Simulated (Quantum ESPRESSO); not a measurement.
# AlNi3: valence-band photoemission, part 4 of 20

Aim: the valence spectrum of AlNi3 from He I to hard X-rays, and which orbitals make each feature.

Quantum ESPRESSO 7.5; DFT, PBE, plane waves, ultrasoft GBRV pseudopotentials, scalar-relativistic (the session's first sound run).

So far: Set-up; The base run: self-consistent run; The base run: levels for the DOS; Projected DOS and spectra.

### 4. Projected DOS and spectra (continued)

Sums over each group's atoms; left-over states aren't shared out by site. Site centres, by row:

```
group  element  shell  occupied states  centre of occupied part (eV)  centre up to the window's top (eV)
  Ni1       Ni     4s            1.461                        -5.277                               2.805
  Ni1       Ni     4p            3.456                        -3.709                               2.608
  Ni1       Ni     3d            25.77                        -1.902                              -1.245
  Al4       Al     3s           0.6333                        -6.671                               1.546
  Al4       Al     3p            1.495                        -4.549                               2.384
```

The spectra weight each projected shell by its atomic cross section (Dirac–Hartree–Slater) and angular factor, for linear light with the analyser at 10° from the polarisation. Broadening, on top of any smearing of the DOS itself: a Gaussian of 0.35 eV and a Lorentzian of 0.1 eV plus 0 times the binding energy (full widths), Fermi edge at 300 K. Curves are cut 10 eV under the photon energy, above any shell that the free atom's threshold puts out of reach, or at the lower edge of the window: 11.2 eV at 21.2 eV, 12 eV at 40.8 eV, 12 eV at 150 eV, 12 eV at 1486.7 eV and 12 eV at 5414.7 eV. Dipole terms alone, which is rough above 3 keV; no background, satellites or final-state effects.

Share of each shell in the spectrum's area (%), by photon energy:

```
shell  21.2 eV  40.8 eV  150 eV  1486.7 eV  5414.7 eV
Ni 4s      1.1      0.8     0.3        4.3       32.3
Ni 4p      7.1      0.2     0.2        2.1        5.4
Ni 3d     89.2     97.1    99.0       91.6       54.4
Al 3s      2.1      1.0     0.2        1.8        7.6
```

Cross sections used, in Mb an electron:

```
shell  21.2 eV  40.8 eV  150 eV  1486.7 eV  5414.7 eV
Ni 4s    0.034    0.053   0.015     3.6e-4     2.4e-5
Ni 4p    0.100    0.012  0.0045     9.0e-5     2.4e-6
Ni 3d     0.56      1.1    0.45     6.8e-4     4.5e-6
Al 3s     0.15     0.15   0.028     3.5e-4     1.3e-5
```

At the Fermi level the DOS is 3.47 states/eV a cell, and on the broadened curves Ni 3d holds 87 % of the total there.

### 5. The base run: bands

The bands are solved at chosen points on the fixed potential.

bands.in reads:

```
&control
  calculation = 'bands'
  prefix = 'pes'
  outdir = './tmp'
  pseudo_dir = './pp'
  verbosity = 'high'
/
&system
  ibrav = 0
  nat = 4
  ntyp = 2
  ecutwfc = 40.0
  ecutrho = 200.0
  occupations = 'smearing'
  nbnd = 42
  smearing = 'fd'
  degauss = 0.00367
  nspin = 2
  starting_magnetization(1) = 0.056
/
&electrons
  conv_thr = 2.4e-08
  mixing_beta = 0.3
  electron_maxstep = 120
  diago_full_acc = .true.
/
ATOMIC_SPECIES
Ni 58.6934 ni_pbe_v1.4.uspp.F.UPF
Al 26.9815 al_pbe_v1.uspp.F.UPF
CELL_PARAMETERS angstrom
 3.523054727 0.000000000 0.000000000
 0.000000000 3.523054727 0.000000000
 0.000000000 0.000000000 3.523054727
ATOMIC_POSITIONS crystal
Ni 0.500000000 0.500000000 0.000000000
Ni 0.500000000 0.000000000 0.500000000
Ni 0.000000000 0.500000000 0.500000000
Al 0.000000000 0.000000000 0.000000000
K_POINTS crystal
92
 0.00000000 0.00000000 0.00000000 1
 0.00000000 0.03333333 0.00000000 1
 0.00000000 0.06666667 0.00000000 1
 0.00000000 0.10000000 0.00000000 1
 0.00000000 0.13333333 0.00000000 1
 0.00000000 0.16666667 0.00000000 1
 ! [... 84 more points ...]
 0.50000000 0.50000000 0.03333333 1
 0.50000000 0.50000000 0.00000000 1
```

The run is started by

```bash
OMP_NUM_THREADS=1 mpirun -n 4 pw.x -nk 4 -in bands.in > bands.out
```

What it wrote:

```text
[banner, memory and clock lines left out]
Program PWSCF v.7.5 starts

          URL

     Atomic positions and unit cell read from directory:
     ./tmp/pes.save/

     Message from routine setup:
     using ibrav=0 with symmetry is DISCOURAGED, use correct ibrav instead

     G-vector sticks info

     bravais-lattice index     =            0
     lattice parameter (alat)  =       6.6576  a.u.
     unit-cell volume          =     295.0902 (a.u.)^3
     number of atoms/cell      =            4
     number of atomic types    =            2
     number of electrons       =        57.00
     number of Kohn-Sham states=           42
     kinetic-energy cutoff     =      40.0000  Ry
     charge density cutoff     =     200.0000  Ry
     Exchange-correlation= SLA  PW   PBE  PBE
                           (   1   4   3   4   0   0   0)

     celldm(1)=   6.657609  celldm(2)=   0.000000  celldm(3)=   0.000000
     celldm(4)=   0.000000  celldm(5)=   0.000000  celldm(6)=   0.000000

     crystal axes: (cart. coord. in units of alat)
               a(1) = (   1.000000   0.000000   0.000000 )
               a(2) = (   0.000000   1.000000   0.000000 )
               a(3) = (   0.000000   0.000000   1.000000 )

     reciprocal axes: (cart. coord. in units 2 pi/alat)
               b(1) = (  1.000000  0.000000  0.000000 )
               b(2) = (  0.000000  1.000000  0.000000 )
               b(3) = (  0.000000  0.000000  1.000000 )

     PseudoPot. # 1 for Ni read from file:
     ./pp/ni_pbe_v1.4.uspp.F.UPF
     Pseudo is Ultrasoft + core correction, Zval = 18.0
     Generated by new atomic code, or converted to UPF format
     Using radial grid of  865 points,  6 beta functions with:
                l(1) =   0
                l(2) =   0
                l(3) =   1
                l(4) =   1
                l(5) =   2
                l(6) =   2
     Q(r) pseudized with 10 coefficients,  rinner =    0.980   0.980   0.980
                                                       0.980   0.980

     PseudoPot. # 2 for Al read from file:
     ./pp/al_pbe_v1.uspp.F.UPF
     Pseudo is Ultrasoft + core correction, Zval =  3.0
     Generated by new atomic code, or converted to UPF format
     Using radial grid of  893 points,  3 beta functions with:
                l(1) =   0
                l(2) =   1
                l(3) =   2
     Q(r) pseudized with  8 coefficients,  rinner =    0.900   0.900   0.900
                                                       0.900   0.900

     atomic species   valence    mass     pseudopotential
     Ni               18.00    58.69340     Ni( 1.00)
     Al                3.00    26.98150     Al( 1.00)

     Starting magnetic structure
     atomic species   magnetization
     Ni              0.056
     Al              0.000

     48 Sym. Ops., with inversion, found

                                    s                        frac. trans.

      isym =  1     identity

 cryst.   s( 1) = (     1          0          0      )
                  (     0          1          0      )
                  (     0          0          1      )

 cart.    s( 1) = (  1.0000000  0.0000000  0.0000000 )
                  (  0.0000000  1.0000000  0.0000000 )
                  (  0.0000000  0.0000000  1.0000000 )

      isym =  2     180 deg rotation - cart. axis [0,0,1]

 cryst.   s( 2) = (    -1          0          0      )
                  (     0         -1          0      )
                  (     0          0          1      )

 cart.    s( 2) = ( -1.0000000  0.0000000  0.0000000 )
                  (  0.0000000 -1.0000000  0.0000000 )
                  (  0.0000000  0.0000000  1.0000000 )

      isym =  3     180 deg rotation - cart. axis [0,1,0]

 cryst.   s( 3) = (    -1          0          0      )
                  (     0          1          0      )
                  (     0          0         -1      )

 cart.    s( 3) = ( -1.0000000  0.0000000  0.0000000 )
                  (  0.0000000  1.0000000  0.0000000 )
                  (  0.0000000  0.0000000 -1.0000000 )

      isym =  4     180 deg rotation - cart. axis [1,0,0]

 cryst.   s( 4) = (     1          0          0      )
                  (     0         -1          0      )
                  (     0          0         -1      )

 cart.    s( 4) = (  1.0000000  0.0000000  0.0000000 )
                  (  0.0000000 -1.0000000  0.0000000 )
                  (  0.0000000  0.0000000 -1.0000000 )

      isym =  5     180 deg rotation - cart. axis [1,1,0]

 cryst.   s( 5) = (     0          1          0      )
[...]
cart.    s( 5) = (  0.0000000  1.0000000  0.0000000 )
[...]
isym =  6     180 deg rotation - cart. axis [1,-1,0]

 cryst.   s( 6) = (     0         -1          0      )
[...]
cart.    s( 6) = (  0.0000000 -1.0000000  0.0000000 )
[...]
isym =  7      90 deg rotation - cart. axis [0,0,-1]

 cryst.   s( 7) = (     0         -1          0      )
[...]
cart.    s( 7) = (  0.0000000  1.0000000  0.0000000 )
[...]
isym =  8      90 deg rotation - cart. axis [0,0,1]

 cryst.   s( 8) = (     0          1          0      )
[...]
cart.    s( 8) = (  0.0000000 -1.0000000  0.0000000 )
[...]
isym =  9     180 deg rotation - cart. axis [1,0,1]

 cryst.   s( 9) = (     0          0          1      )
[...]
cart.    s( 9) = (  0.0000000  0.0000000  1.0000000 )
[...]
isym = 10     180 deg rotation - cart. axis [-1,0,1]

 cryst.   s(10) = (     0          0         -1      )
[...]
cart.    s(10) = (  0.0000000  0.0000000 -1.0000000 )
[...]
isym = 11      90 deg rotation - cart. axis [0,1,0]

 cryst.   s(11) = (     0          0         -1      )
[...]
cart.    s(11) = (  0.0000000  0.0000000  1.0000000 )
[...]
isym = 12      90 deg rotation - cart. axis [0,-1,0]

 cryst.   s(12) = (     0          0          1      )
[...]
cart.    s(12) = (  0.0000000  0.0000000 -1.0000000 )
[...]
isym = 13     180 deg rotation - cart. axis [0,1,1]

 cryst.   s(13) = (    -1          0          0      )
[...]
cart.    s(13) = ( -1.0000000  0.0000000  0.0000000 )
[...]
isym = 14     180 deg rotation - cart. axis [0,1,-1]

 cryst.   s(14) = (    -1          0          0      )
[...]
cart.    s(14) = ( -1.0000000  0.0000000  0.0000000 )
[...]
isym = 15      90 deg rotation - cart. axis [-1,0,0]

[...]
k(   13) = (   0.0000000   0.4000000   0.0000000), wk =   0.0108696
        k(   14) = (   0.0000000   0.4333333   0.0000000), wk =   0.0108696
        k(   15) = (   0.0000000   0.4666667   0.0000000), wk =   0.0108696
        k(   16) = (   0.0000000   0.5000000   0.0000000), wk =   0.0108696
[...]
cryst. coord.
[...]
k(   85) = (   0.5000000   0.5000000   0.2333333), wk =   0.0108696
        k(   86) = (   0.5000000   0.5000000   0.2000000), wk =   0.0108696
        k(   87) = (   0.5000000   0.5000000   0.1666667), wk =   0.0108696
        k(   88) = (   0.5000000   0.5000000   0.1333333), wk =   0.0108696
        k(   89) = (   0.5000000   0.5000000   0.1000000), wk =   0.0108696
        k(   90) = (   0.5000000   0.5000000   0.0666667), wk =   0.0108696
        k(   91) = (   0.5000000   0.5000000   0.0333333), wk =   0.0108696
        k(   92) = (   0.5000000   0.5000000   0.0000000), wk =   0.0108696

     Dense  grid:    13997 G-vectors     FFT dimensions: (  30,  30,  30)

     Smooth grid:    10059 G-vectors     FFT dimensions: (  27,  27,  27)

     Dynamical RAM for                 wfc:       0.81 MB

     Dynamical RAM for     wfc (w. buffer):       0.81 MB

     Dynamical RAM for           str. fact:       0.43 MB

     Dynamical RAM for           local pot:       0.00 MB

     Dynamical RAM for          nlocal pot:       1.21 MB

     Dynamical RAM for                qrad:       2.27 MB

     Dynamical RAM for          rho,v,vnew:       2.52 MB

     Dynamical RAM for           G-vectors:       0.88 MB

     Dynamical RAM for          h,s,v(r/c):       0.32 MB

     Dynamical RAM for          <psi|beta>:       0.04 MB

     Dynamical RAM for                 psi:       1.62 MB

     Dynamical RAM for                hpsi:       1.62 MB

     Dynamical RAM for                spsi:       1.62 MB

     Dynamical RAM for      wfcinit/wfcrot:       1.66 MB

     Dynamical RAM for           addusdens:      10.46 MB

     Check: negative core charge=   -0.000024
     Generating pointlists ...
     new r_m :   0.2917 (alat units)  1.9419 (a.u.) for type    1
     new r_m :   0.2917 (alat units)  1.9419 (a.u.) for type    2

     The potential is recalculated from file :
     ./tmp/pes.save/charge-density

     Starting wfcs are   43 randomized atomic wfcs

     Band Structure Calculation
     Davidson diagonalization with overlap

     Computing kpt #:     1  of    46 on this pool

     Computing kpt #:     2  of    46 on this pool

     Computing kpt #:     3  of    46 on this pool

     Computing kpt #:     4  of    46 on this pool

     Computing kpt #:     5  of    46 on this pool

     Computing kpt #:     6  of    46 on this pool

     Computing kpt #:     7  of    46 on this pool

     Computing kpt #:     8  of    46 on this pool

     Computing kpt #:     9  of    46 on this pool

     Computing kpt #:    10  of    46 on this pool

     Computing kpt #:    11  of    46 on this pool

     Computing kpt #:    12  of    46 on this pool

     Computing kpt #:    13  of    46 on this pool

     Computing kpt #:    14  of    46 on this pool

     Computing kpt #:    15  of    46 on this pool

     Computing kpt #:    16  of    46 on this pool

[...]
Computing kpt #:    39  of    46 on this pool

     Computing kpt #:    40  of    46 on this pool

     Computing kpt #:    41  of    46 on this pool

     Computing kpt #:    42  of    46 on this pool

     Computing kpt #:    43  of    46 on this pool

     Computing kpt #:    44  of    46 on this pool

     Computing kpt #:    45  of    46 on this pool

     Computing kpt #:    46  of    46 on this pool

     ethr =  4.21E-11,  avg # of iterations = 21.3

     End of band structure calculation

 ------ SPIN UP ------------

          k = 0.0000 0.0000 0.0000 (  1237 PWs)   bands (ev):

   -87.0082 -86.9748 -86.9748 -47.4594 -47.4594 -47.4594 -47.3796 -47.3796
   -47.3796 -47.3107 -47.3107 -47.3107   5.9716  11.6878  12.4147  12.4147
    12.7878  12.7878  12.7878  14.7900  14.7900  14.7900  15.6215  15.6215
    15.9700  16.1871  16.1871  16.1871  17.0509  17.0509  17.0509  22.9272
    22.9272  23.6916  28.5863  28.5863  28.5863  30.3907  30.3907  30.3907
    31.3277  31.3277

          k = 0.0000 0.0333 0.0000 (  1269 PWs)   bands (ev):

   -87.0081 -86.9750 -86.9749 -47.4595 -47.4595 -47.4594 -47.3800 -47.3799
   -47.3799 -47.3112 -47.3110 -47.3110   5.9855  11.6922  12.4060  12.4230
    12.7895  12.7895  12.7906  14.7804  14.7804  14.7853  15.6130  15.6209
    15.9632  16.1363  16.1363  16.1843  16.9883  17.1161  17.1161  22.9253
    22.9857  23.7287  28.5338  28.5338  28.5425  30.1729  30.1729  30.3254
    31.3266  31.6318

          k = 0.0000 0.0667 0.0000 (  1269 PWs)   bands (ev):

   -87.0079 -86.9752 -86.9749 -47.4588 -47.4588 -47.4583 -47.3801 -47.3801
   -47.3800 -47.3124 -47.3115 -47.3115   6.0274  11.7062  12.3809  12.4498
    12.7964  12.7964  12.8005  14.7559  14.7559  14.7742  15.5887  15.6214
    15.9474  16.0243  16.0243  16.1842  16.8141  17.2821  17.2821  22.9214
    23.1250  23.8664  28.3478  28.3478  28.4167  29.8825  29.8825  30.1409
    31.3248  32.2106

          k = 0.0000 0.1000 0.0000 (  1273 PWs)   bands (ev):

   -87.0075 -86.9757 -86.9749 -47.4577 -47.4577 -47.4569 -47.3805 -47.3805
[...]
31.3220  32.8633

          k = 0.0000 0.1333 0.0000 (  1273 PWs)   bands (ev):

[...]
31.3181  33.5446

          k = 0.0000 0.1667 0.0000 (  1273 PWs)   bands (ev):

[...]
31.3134  34.2308

          k = 0.0000 0.2000 0.0000 (  1277 PWs)   bands (ev):

[...]
31.3080  34.8913

          k = 0.0000 0.2333 0.0000 (  1269 PWs)   bands (ev):

[...]
31.3021  35.4627

          k = 0.0000 0.2667 0.0000 (  1269 PWs)   bands (ev):

[...]
31.2959  35.8116

          k = 0.0000 0.3000 0.0000 (  1262 PWs)   bands (ev):

[...]
31.2898  35.8076

          k = 0.0000 0.3333 0.0000 (  1246 PWs)   bands (ev):

[...]
31.2840  35.5246

          k = 0.0000 0.3667 0.0000 (  1246 PWs)   bands (ev):

[...]
31.5341  35.1119

          k = 0.0000 0.4000 0.0000 (  1242 PWs)   bands (ev):

[...]
31.9226  34.6505

          k = 0.0000 0.4333 0.0000 (  1246 PWs)   bands (ev):

[...]
32.3338  34.1753

          k = 0.0000 0.4667 0.0000 (  1238 PWs)   bands (ev):

[...]
k = 0.0000 0.5000 0.0000 (  1238 PWs)   bands (ev):

[...]
33.3123  34.4116

          k = 0.3667 0.5000 0.0000 (  1256 PWs)   bands (ev):

[...]
34.2046  34.6664

          k = 0.4000 0.5000 0.0000 (  1262 PWs)   bands (ev):

[...]
34.9545  35.0437

          k = 0.4333 0.5000 0.0000 (  1266 PWs)   bands (ev):

[...]
35.2954  35.6766

          k = 0.4667 0.5000 0.0000 (  1258 PWs)   bands (ev):

[...]
35.7117  35.9834

          k = 0.5000 0.5000 0.0000 (  1260 PWs)   bands (ev):

[...]
36.0659  36.0659

          k = 0.4667 0.4667 0.0000 (  1256 PWs)   bands (ev):

[...]
12.9665  13.4302  13.5941  13.6193  14.1330  14.1881  14.7730  14.8314
    14.8648  14.9920  15.2162  15.2534  15.6299  17.1084  17.2033  23.9888
    24.5532  24.7913  24.9630  27.4206  27.8095  27.9875  28.3104  32.2658
    35.2851  36.2775

          k = 0.4333 0.4333 0.0000 (  1266 PWs)   bands (ev):

   -86.9894 -86.9855 -86.9829 -47.4529 -47.4319 -47.3991 -47.3938 -47.3902
   -47.3894 -47.3613 -47.3320 -47.3094   9.9493  11.1721  11.2910  12.8783
    12.9702  13.4193  13.5395  13.6349  14.0555  14.2620  14.7821  14.8020
    14.9045  15.0619  15.2002  15.3158  15.6585  17.1157  17.4900  23.3937
    24.6508  24.6510  25.2952  27.2189  28.0147  28.1926  28.8762  31.6275
    34.2187  36.2886

          k = 0.4000 0.4000 0.0000 (  1266 PWs)   bands (ev):

[... further rows ...]
```

The job ended after 19 s (4 MPI ranks of Arm Neoverse V2, shared host).

The electronic bands at the labelled points (eV, zero at the Fermi level; # counts the bands kept):

```
          point  up #14  up #17  up #18  up #19  down #13  down #14  down #15  down #17
              Γ   -0.04    0.82    0.82    0.82      0.03      0.36      0.36      0.79
0.47 of the way   -0.65   -0.05    2.46    2.46     -0.52     -0.49     -0.40      0.36
              X   -1.25   -0.05    5.61    5.61     -0.96     -0.96     -0.84      0.36
0.47 of the way   -1.10   -0.48    2.53    2.71     -0.87     -0.86     -0.52     -0.09
              M   -1.27   -0.61    0.88    0.88     -1.16     -1.12     -0.79     -0.45
0.47 of the way   -0.83   -0.10    0.98    4.10     -0.87     -0.61     -0.57      0.04
              Γ   -0.04    0.82    0.82    0.82      0.03      0.36      0.36      0.79
0.47 of the way   -0.94    0.58    1.35    1.35     -0.87     -0.71     -0.71      0.65
              R   -1.12   -0.24   -0.24   -0.24     -1.18     -0.91     -0.91      0.12
0.47 of the way   -1.04   -0.32    1.47    1.82     -0.86     -0.78     -0.69      0.04
              X   -1.25   -0.05    5.61    5.61     -0.96     -0.96     -0.84      0.36
      jump to R   -1.12   -0.24   -0.24   -0.24     -1.18     -0.91     -0.91      0.12
0.47 of the way   -1.07   -0.49    0.41    0.41     -0.93     -0.85     -0.73     -0.13
              M   -1.27   -0.61    0.88    0.88     -1.16     -1.12     -0.79     -0.45
```

Of the bands kept, 8 cross the Fermi level on this path, both spins counted.

[end of part 4 of 20]

[Logs are printed without paths, hosts, clocks, repeated set-up lines and the standing remarks that a program may print on its own settings, such as how far it seeks lower states.]

[Hosts, paths, dates, database ids (printed as entryN), source tags and the programs' standing remarks are cut or masked in the printed files.]

[Maps of the electrostatic potential energy from the unnamed code leave out the sawtooth potential of an applied field or a dipole correction, so their vacuum need not be flat; work functions include it.]

[Peak lists hold at most the 14 tallest peaks of each spectrum; further lines can be left out.]
